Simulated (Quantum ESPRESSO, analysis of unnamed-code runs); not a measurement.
# AlP (F-43m):C_P (−1), modes by finite differences (Quantum ESPRESSO)

Aim: the highest vibrational modes at C_P in AlP (F-43m), charge −1, from forces under small displacements. Model: a cell of 64 host atoms with 1 P taken out and 1 C put in.

Method: Quantum ESPRESSO plane-wave DFT, LDA, GBRV 1.5 LDA potentials; relaxation and finite-displacement force constants of a defect supercell, in Quantum ESPRESSO 7.5.

**1. Starting point**

The cell holds 64 atoms: 32 Al, 31 P and 1 C. Its edges and angles: a = 10.865 Å, b = 10.865 Å, c = 10.865 Å, α = 90.0°, β = 90.0°, γ = 90.0°. It derives from AlP. Nearest the centre at fractional (0.375, 0.375, 0.375): C8 at 0.02 Å, Al34 at 2.33 Å, Al19 at 2.35 Å, Al57 at 2.36 Å, Al12 at 2.36 Å, P53 at 3.81 Å, P7 at 3.84 Å, P21 at 3.84 Å. The cell carries charge −1.

The host's cell was relaxed beforehand at this level; the supercell's shortest repeat is 10.9 Å, and it is sampled at the zone centre.

**2. Relaxation**

Harmonic modes want a structure without forces; the start is slightly displaced and has no symmetry.

pw.in

```
&CONTROL
  calculation = 'relax'
  prefix = 'pwscf'
  outdir = './tmp'
  pseudo_dir = './pseudo'
  tprnfor = .true.
  disk_io = 'low'
  nstep = 90
  forc_conv_thr = 0.00047
  etot_conv_thr = 0.0001
/
&SYSTEM
  ibrav = 0
  nat = 64
  ntyp = 3
  ecutwfc = 45
  ecutrho = 360
  nbnd = 136
  occupations = 'smearing'
  smearing = 'fd'
  degauss = 0.00073499
  tot_charge = -1
  nosym = .true.
/
&ELECTRONS
  conv_thr = 6d-08
  electron_maxstep = 100
  mixing_beta = 0.5
/
&IONS
  ion_dynamics = 'bfgs'
/
ATOMIC_SPECIES
Al    26.9815 al_lda_v1.uspp.F.UPF
P     30.9738 p_lda_v1.5.uspp.F.UPF
C     12.0110 c_lda_v1.2.uspp.F.UPF
CELL_PARAMETERS angstrom
  10.8646602532    0.0000000000    0.0000000000
   0.0000000000    0.0000000000  -10.8646602532
   0.0000000000   10.8646602532    0.0000000000
ATOMIC_POSITIONS crystal
Al     0.0000016984    0.0003784810    0.0004124550
Al    -0.0012295716    0.2513690901    0.2493722710
Al     0.2500830356    0.0006795516    0.2518503320
Al     0.2491433581    0.2495072736    0.0006762872
P      0.1251455373    0.1250403857    0.3737153744
P      0.1259599516    0.3756317949    0.1231441465
P      0.3723751281    0.1275427418    0.1232196345
C      0.3746754278    0.3746254862    0.3732501342
Al     0.0002164142    0.0034746964    0.4997419188
Al    -0.0007437318    0.2498435630    0.7499330385
Al     0.2478874593    0.0013509660    0.7493404028
Al     0.2488833007    0.2511149010    0.5014647011
P      0.1249550998    0.1258057322    0.8762210090
P      0.1248457817    0.3749119414    0.6251525093
P      0.3733086597    0.1231239771    0.6251051210
P      0.3728639764    0.3748352171    0.8761864835
Al    -0.0008856288    0.4989476067    0.0027618211
Al    -0.0016557659    0.7492038091    0.2501028788
Al     0.2497393631    0.5000918353    0.2509428416
Al     0.2509212173    0.7509328349    0.0019860574
P      0.1252804578    0.6248242903    0.3743603469
P      0.1233609319    0.8752708727    0.1242002029
P      0.3762408541    0.6268272929    0.1265811199
P      0.3739028985    0.8777507806    0.3758931298
Al    -0.0006394630    0.4982645362    0.4998656834
Al     0.0009518069    0.7505088644    0.7495482416
Al     0.2496545745    0.5005909411    0.7521034198
Al     0.2495807319    0.7501667385    0.5004867926
P      0.1247276249    0.6250159068    0.8734618933
P      0.1243875816    0.8740983310    0.6266099828
P      0.3749666668    0.6254692317    0.6259227822
P      0.3764525899    0.8741945689    0.8749925452
Al     0.4982177631    0.0023307735    0.0004786345
Al     0.4971899780    0.2512424608    0.2495796322
Al     0.7502264951    0.0011482962    0.2530991627
Al     0.7491385691    0.2493193345    0.0002835854
P      0.6247564497    0.1240301635    0.3747156878
P      0.6257177964    0.3751093196    0.1235728834
P      0.8750487178    0.1246412602    0.1235441543
P      0.8738154855    0.3747338906    0.3763420577
Al     0.5001232986    0.0001637555    0.4991840127
Al     0.4972418655    0.2494990550    0.7484379528
Al     0.7470612514    0.0024107010    0.7511688472
Al     0.7510447706    0.2489245070    0.4988326873
P      0.6251807943    0.1232753965    0.8728782103
P      0.6269904541    0.3753781751    0.6249091482
P      0.8747792840    0.1234832658    0.6236536823
P      0.8742504709    0.3760952433    0.8749293253
Al     0.4991356291    0.4982644612   -0.0017640568
Al     0.4997872632    0.7499816038    0.2513335736
Al     0.7490412905    0.5007734679    0.2495489708
Al     0.7500109885    0.7504140788   -0.0005181020
P      0.6230967081    0.6227163701    0.3738860499
P      0.6240732800    0.8745342795    0.1235446939
P      0.8769429124    0.6252878901    0.1229925406
P      0.8741273737    0.8739853433    0.3725686960
Al     0.4999676328    0.5010386585    0.5000986343
Al     0.5006278855    0.7501972955    0.7492554337
Al     0.7484699096    0.4981561340    0.7483210205
Al     0.7492998796    0.7500466519    0.5004027006
P      0.6243909448    0.6241300935    0.8742986974
P      0.6245832346    0.8749693204    0.6247909134
P      0.8766243145    0.6244717733    0.6259395291
P      0.8742219204    0.8736890571    0.8730920222
K_POINTS gamma
```

On the command line:

```
OMP_NUM_THREADS=1 mpirun -n 4 pw.x -in pw.in > pw.out
```

The log of the run:

```text
[shortened: banners, details of potentials and solvers, and blank lines are left out]
     gamma-point specific algorithms are used
     bravais-lattice index     =            0
     lattice parameter (alat)  =      20.5312  a.u.
     unit-cell volume          =    8654.5612 (a.u.)^3
     number of atoms/cell      =           64
     number of atomic types    =            3
     number of electrons       =       256.00
     number of Kohn-Sham states=          136
     kinetic-energy cutoff     =      45.0000  Ry
     charge density cutoff     =     360.0000  Ry
     scf convergence threshold =      6.0E-08
     mixing beta               =       0.5000
     number of iterations used =            8  plain     mixing
     energy convergence thresh.=      1.0E-04
     force convergence thresh. =      4.7E-04
     Exchange-correlation= SLA  PZ   NOGX NOGC
                           (   1   1   0   0   0   0   0)
     nstep                     =           90
     crystal axes: (cart. coord. in units of alat)
               a(1) = (   1.000000   0.000000   0.000000 )
               a(2) = (   0.000000   0.000000  -1.000000 )
               a(3) = (   0.000000   1.000000   0.000000 )
     PseudoPot. # 1 for Al read from file:
     al_lda_v1.uspp.F.UPF
     Pseudo is Ultrasoft + core correction, Zval =  3.0
[...]
PseudoPot. # 2 for P  read from file:
     p_lda_v1.5.uspp.F.UPF
     Pseudo is Ultrasoft + core correction, Zval =  5.0
[...]
PseudoPot. # 3 for C  read from file:
     c_lda_v1.2.uspp.F.UPF
     Pseudo is Ultrasoft + core correction, Zval =  4.0
     atomic species   valence    mass     pseudopotential
     Al                3.00    26.98150     Al( 1.00)
     P                 5.00    30.97380     P ( 1.00)
     C                 4.00    12.01100     C ( 1.00)
     No symmetry found
     site n.     atom                  positions (alat units)
         1        Al     tau(   1) = (   0.0000017   0.0004125  -0.0003785  )
         2        Al     tau(   2) = (  -0.0012296   0.2493723  -0.2513691  )
         3        Al     tau(   3) = (   0.2500830   0.2518503  -0.0006796  )
         4        Al     tau(   4) = (   0.2491434   0.0006763  -0.2495073  )
[...]
number of k points=     1  Fermi-Dirac smearing, width (Ry)=  0.0007
                       cart. coord. in units 2pi/alat
        k(    1) = (   0.0000000   0.0000000   0.0000000), wk =   2.0000000
     Dense  grid:   498822 G-vectors     FFT dimensions: ( 125, 125, 125)
     Smooth grid:   176222 G-vectors     FFT dimensions: (  90,  90,  90)
     starting charge     254.9253, renormalised to     256.0000
     Self-consistent Calculation
     iteration #  1     ecut=    45.00 Ry     beta= 0.50
     total energy              =    -707.48106287 Ry
     estimated scf accuracy    <       3.84917249 Ry
     iteration #  2     ecut=    45.00 Ry     beta= 0.50
     total energy              =    -706.44896608 Ry
     estimated scf accuracy    <       9.19887220 Ry
     iteration #  3     ecut=    45.00 Ry     beta= 0.50
     total energy              =    -708.31004998 Ry
     estimated scf accuracy    <       1.96001684 Ry
[...]
estimated scf accuracy    <       0.00008105 Ry
     iteration # 10     ecut=    45.00 Ry     beta= 0.50
     total energy              =    -708.33129077 Ry
     estimated scf accuracy    <       0.00004977 Ry
[... 119 further cycles ...]
     iteration #  7     ecut=    45.00 Ry     beta= 0.50
     total energy              =    -708.53868808 Ry
     estimated scf accuracy    <          3.6E-09 Ry
     iteration #  8     ecut=    45.00 Ry     beta= 0.50
     End of self-consistent calculation
          k = 0.0000 0.0000 0.0000 ( 21934 PWs)   bands (ev):
    -6.6541  -5.7761  -5.7437  -5.7436  -5.7434  -5.7344  -5.7343  -5.0775
    -5.0702  -5.0700  -5.0698  -5.0486  -5.0485  -5.0482  -5.0460  -5.0458
    -5.0236  -5.0233  -5.0231  -4.9006  -4.8719  -4.8716  -4.8712  -4.2579
    -4.2405  -4.2404  -4.1603  -4.1482  -4.1481  -4.1479  -4.1273  -4.1271
[...]
the Fermi energy is     5.9064 ev
!    total energy              =    -708.53868808 Ry
     estimated scf accuracy    <          5.4E-10 Ry
     smearing contrib. (-TS)   =       0.00000000 Ry
     internal energy E=F+TS    =    -708.53868808 Ry
     The total energy is F=E-TS. E is the sum of the following terms:
     one-electron contribution =     110.42770409 Ry
     hartree contribution      =      61.02228132 Ry
     xc contribution           =    -324.22244248 Ry
     ewald contribution        =    -555.76623101 Ry
     convergence has been achieved in   8 iterations
     Forces acting on atoms (cartesian axes, Ry/au):
     atom    1 type  1   force =     0.00056025    0.00046908   -0.00059936
     atom    2 type  1   force =    -0.00014864    0.00017333    0.00023429
     atom    3 type  1   force =    -0.00000419    0.00005699    0.00033412
     atom    4 type  1   force =     0.00016368   -0.00017353    0.00008313
[...]
Total force =     0.002746     Total SCF correction =     0.000049
     Energy error            =      2.6E-05 Ry
     Gradient error          =      6.0E-04 Ry/Bohr
     number of scf cycles    =  14
     number of bfgs steps    =  13
     energy             old  =    -708.5386618934 Ry
     energy             new  =    -708.5386880834 Ry
     CASE: energy            _new < energy            _old
     new trust radius        =       0.0027237140 bohr
     new conv_thr            =       0.0000000006 Ry
ATOMIC_POSITIONS (crystal)
Al              -0.0004124637        0.0000166342        0.0001024334
Al               0.0014613240        0.2504966013        0.2497758775
Al               0.2495938200        0.0023597548        0.2501855362
Al               0.2494320296        0.2503245386        0.0019131069
[...]
Self-consistent Calculation
     iteration #  1     ecut=    45.00 Ry     beta= 0.50
     total energy              =    -708.53869757 Ry
     estimated scf accuracy    <       0.00000395 Ry
     iteration #  2     ecut=    45.00 Ry     beta= 0.50
     total energy              =    -708.53869799 Ry
     estimated scf accuracy    <       0.00000459 Ry
     iteration #  3     ecut=    45.00 Ry     beta= 0.50
     total energy              =    -708.53869881 Ry
     estimated scf accuracy    <       0.00000018 Ry
[...]
estimated scf accuracy    <       0.00000001 Ry
     iteration #  6     ecut=    45.00 Ry     beta= 0.50
     total energy              =    -708.53869889 Ry
     estimated scf accuracy    <          2.5E-09 Ry
     iteration #  7     ecut=    45.00 Ry     beta= 0.50
     total energy              =    -708.53869889 Ry
     estimated scf accuracy    <          6.1E-10 Ry
     iteration #  8     ecut=    45.00 Ry     beta= 0.50
     End of self-consistent calculation
          k = 0.0000 0.0000 0.0000 ( 21934 PWs)   bands (ev):
    -6.6541  -5.7750  -5.7437  -5.7436  -5.7434  -5.7351  -5.7350  -5.0752
    -5.0705  -5.0704  -5.0703  -5.0486  -5.0484  -5.0479  -5.0471  -5.0469
    -5.0238  -5.0235  -5.0234  -4.9019  -4.8713  -4.8709  -4.8705  -4.2573
    -4.2411  -4.2410  -4.1609  -4.1479  -4.1478  -4.1477  -4.1271  -4.1269
[...]
the Fermi energy is     5.9066 ev
!    total energy              =    -708.53869889 Ry
     estimated scf accuracy    <          5.9E-11 Ry
     smearing contrib. (-TS)   =       0.00000000 Ry
     internal energy E=F+TS    =    -708.53869889 Ry
     The total energy is F=E-TS. E is the sum of the following terms:
     one-electron contribution =     110.41647329 Ry
     hartree contribution      =      61.02798927 Ry
     xc contribution           =    -324.22269140 Ry
     ewald contribution        =    -555.76047005 Ry
     convergence has been achieved in   8 iterations
     Forces acting on atoms (cartesian axes, Ry/au):
     atom    1 type  1   force =     0.00031041    0.00017063   -0.00030053
     atom    2 type  1   force =    -0.00004177    0.00013901    0.00017974
     atom    3 type  1   force =     0.00000127   -0.00002430    0.00028097
     atom    4 type  1   force =     0.00017247   -0.00013474    0.00004343
[...]
Total force =     0.001994     Total SCF correction =     0.000011
     Energy error            =      1.1E-05 Ry
     Gradient error          =      3.8E-04 Ry/Bohr
     bfgs converged in  15 scf cycles and  14 bfgs steps
     (criteria: energy <  1.0E-04 Ry, force <  4.7E-04 Ry/Bohr)
     End of BFGS Geometry Optimization
     Final energy             =    -708.5386988858 Ry
Begin final coordinates
ATOMIC_POSITIONS (crystal)
Al              -0.0004124637        0.0000166342        0.0001024334
Al               0.0014613240        0.2504966013        0.2497758775
Al               0.2495938200        0.0023597548        0.2501855362
Al               0.2494320296        0.2503245386        0.0019131069
[...]
End final coordinates
   JOB DONE.
```

Wall time 12 min (4 MPI ranks of Arm Neoverse V1, shared host); peak memory 2.7 GiB.

The steps of the relaxation:

| step | energy less that of the first step (eV) |
| --- | --- |
| 0 | 0.0000 |
| 1 | -0.8603 |
| 2 | -1.5955 |
| 3 | -2.3352 |
| 4 | -2.5990 |
| 5 | -2.6711 |
| 6 | -2.7573 |
| 7 | -2.8007 |
| 8 | -2.8121 |
| 9 | -2.8172 |
| 10 | -2.8197 |
| 11 | -2.8207 |
| 12 | -2.8213 |
| 13 | -2.8217 |
| 14 | -2.8218 |

The atoms that moved most (Å):

| atom | dx | dy | dz | length |
| --- | --- | --- | --- | --- |
| Al57 | -0.210 | -0.208 | 0.217 | 0.367 |
| Al12 | 0.213 | -0.223 | -0.197 | 0.366 |
| Al19 | 0.207 | 0.196 | 0.205 | 0.351 |
| Al34 | -0.182 | 0.210 | -0.195 | 0.340 |
| P46 | -0.082 | -0.057 | -0.013 | 0.101 |
| P38 | -0.068 | 0.069 | 0.019 | 0.099 |
| P15 | -0.008 | -0.059 | -0.075 | 0.095 |
| P37 | -0.059 | -0.018 | -0.066 | 0.090 |

First to last step the energy falls by 2.822 eV; the largest move, 0.37 Å, is that of Al57 and 1 other atom alike.

**3. Displaced atoms**

Forces at +u and −u give one row of force constants by a central difference; the threshold is tighter, since small differences of forces are read.

5 atoms, the light atom and those nearest to it (C8, Al12, Al19, Al34 and Al57) are moved by ±0.015 Å along x, y and z, one at a time: 30 runs. The first:

pw.in

```
&CONTROL
  calculation = 'scf'
  prefix = 'pwscf'
  outdir = './tmp'
  pseudo_dir = './pseudo'
  tprnfor = .true.
  disk_io = 'low'
/
&SYSTEM
  ibrav = 0
  nat = 64
  ntyp = 3
  ecutwfc = 45
  ecutrho = 360
  nbnd = 136
  occupations = 'smearing'
  smearing = 'fd'
  degauss = 0.00073499
  tot_charge = -1
  nosym = .true.
/
&ELECTRONS
  conv_thr = 1d-09
  electron_maxstep = 100
  mixing_beta = 0.5
  startingpot = 'file'
  startingwfc = 'file'
/
ATOMIC_SPECIES
Al    26.9815 al_lda_v1.uspp.F.UPF
P     30.9738 p_lda_v1.5.uspp.F.UPF
C     12.0110 c_lda_v1.2.uspp.F.UPF
CELL_PARAMETERS angstrom
  10.8646602532    0.0000000000    0.0000000000
   0.0000000000    0.0000000000  -10.8646602532
   0.0000000000   10.8646602532    0.0000000000
ATOMIC_POSITIONS crystal
Al    -0.0004124637    0.0000166342    0.0001024334
Al     0.0014613240    0.2504966013    0.2497758775
[... 5 atom lines left out ...]
C      0.3759606000    0.3751879057    0.3750199987
[... 3 atom lines left out ...]
Al     0.2685060729    0.2692042602    0.4808982776
[... 6 atom lines left out ...]
Al     0.2687460036    0.4812370489    0.2690052340
[... 14 atom lines left out ...]
Al     0.4804431093    0.2692129640    0.2688972981
[... 11 atom lines left out ...]
P      0.6194645056    0.3765372504    0.6196402270
[... 10 atom lines left out ...]
Al     0.4806290827    0.4810846780    0.4809412701
[... 6 atom lines left out ...]
P      0.8743694749    0.8750415566    0.8747111708
K_POINTS gamma
```

The log of the run:

```text
[shortened: banners, details of potentials and solvers, and blank lines are left out]
[banner, memory and clock lines left out]
     gamma-point specific algorithms are used
     bravais-lattice index     =            0
     lattice parameter (alat)  =      20.5312  a.u.
     unit-cell volume          =    8654.5612 (a.u.)^3
     number of atoms/cell      =           64
     number of atomic types    =            3
     number of electrons       =       256.00
     number of Kohn-Sham states=          136
     kinetic-energy cutoff     =      45.0000  Ry
     charge density cutoff     =     360.0000  Ry
     scf convergence threshold =      1.0E-09
     mixing beta               =       0.5000
     number of iterations used =            8  plain     mixing
     Exchange-correlation= SLA  PZ   NOGX NOGC
                           (   1   1   0   0   0   0   0)
     crystal axes: (cart. coord. in units of alat)
               a(1) = (   1.000000   0.000000   0.000000 )
[...]
The initial density is read from file :
     ./tmp/pwscf.save/charge-density
     Self-consistent Calculation
     iteration #  1     ecut=    45.00 Ry     beta= 0.50
     total energy              =    -708.53611213 Ry
     estimated scf accuracy    <       0.00862871 Ry
     iteration #  2     ecut=    45.00 Ry     beta= 0.50
[...]
total energy              =    -708.53857252 Ry
     estimated scf accuracy    <          1.4E-09 Ry
     iteration # 12     ecut=    45.00 Ry     beta= 0.50
[...]
k = 0.0000 0.0000 0.0000 ( 21934 PWs)   bands (ev):
    -6.6541  -5.7750  -5.7438  -5.7437  -5.7433  -5.7351  -5.7349  -5.0755
[...]
the Fermi energy is     5.9066 ev
!    total energy              =    -708.53857252 Ry
     estimated scf accuracy    <          6.4E-11 Ry
[...]
convergence has been achieved in  12 iterations
     Forces acting on atoms (cartesian axes, Ry/au):
     atom    1 type  1   force =     0.00027276    0.00017996   -0.00031000
[...]
Total force =     0.010562     Total SCF correction =     0.000017
```

It took 57 s on 4 MPI ranks; peak memory 2.4 GiB.

Force on C8 when it is itself moved (eV/Å):

| move | Fx | Fy | Fz |
| --- | --- | --- | --- |
| −x | 0.2305 | -0.0062 | 0.0051 |
| +x | -0.2298 | -0.0067 | 0.0056 |
| −y | 0.0006 | 0.2238 | 0.0053 |
| +y | 0.0001 | -0.2366 | 0.0054 |
| −z | 0.0002 | -0.0064 | 0.2355 |
| +z | 0.0006 | -0.0064 | -0.2248 |

The 30 runs took 28 min together.

**4. The modes**

The force constants among the moved atoms are symmetrised, corrected on the diagonal by the sum over all atoms, weighted by the masses and diagonalised.

Frequencies (cm⁻¹): 235, 235, 235, 287, 287, 287, 323, 323, 326, 326, 326, 421, 640, 640, 640.

The highest, neighbours within 1.3 cm⁻¹ together:

```
mode (cm⁻¹)  modes   mostly on  share
        640      3          C8   0.82
        421      1  4 Al atoms   1.00
        326      3  4 Al atoms   0.99
        323      2  4 Al atoms   1.00
        287      3  4 Al atoms   1.00
```

With one mass changed (modes that lie mostly on that atom and can be followed):

```
atom  new mass (u)  mode (cm⁻¹)  with the new mass (cm⁻¹)  old over new
  C8        13.003          640                       620         1.033
  C8        13.003          640                       620         1.033
  C8        13.003          640                       619         1.033
```

**5. Outcome**

```json
{
  "atoms displaced": "5",
  "highest modes": "640 (3 modes), 421, 326 (3 modes), 323 (2 modes) cm⁻¹",
  "highest mode lies on": "C8, share 0.82"
}
```

In words: The highest mode lies at 640 cm⁻¹, with a share of 0.82 on C8. In the relaxed cell the nearest neighbours of C8 are Al57 at 1.99 Å, Al19 at 1.99 Å and Al12 at 1.99 Å. A mass of 13.00 u on C8 moves the 640 cm⁻¹ mode to 620 cm⁻¹, a ratio of 1.033 against 1.040 for the atom alone on a fixed wall. The host's spectrum isn't part of this session; modes inside it are discrete here only because the other atoms are held. The runs told in this session's steps took 40 min of wall time together, on 4 MPI ranks. Limits: harmonic modes at zero temperature, one cell at the zone centre, and LDA's own bond lengths, which move frequencies by a few per cent; hydrogen in a bridge or a short hydrogen bond is strongly anharmonic, and modes on the outer displaced atoms depend on the cut.

[Logs are printed without paths, hosts, clocks, repeated set-up lines and the standing remarks that a program may print on its own settings, such as how far it seeks lower states.]

[Hosts, paths, dates, database ids (printed as entryN), source tags and the programs' standing remarks are cut or masked in the printed files.]
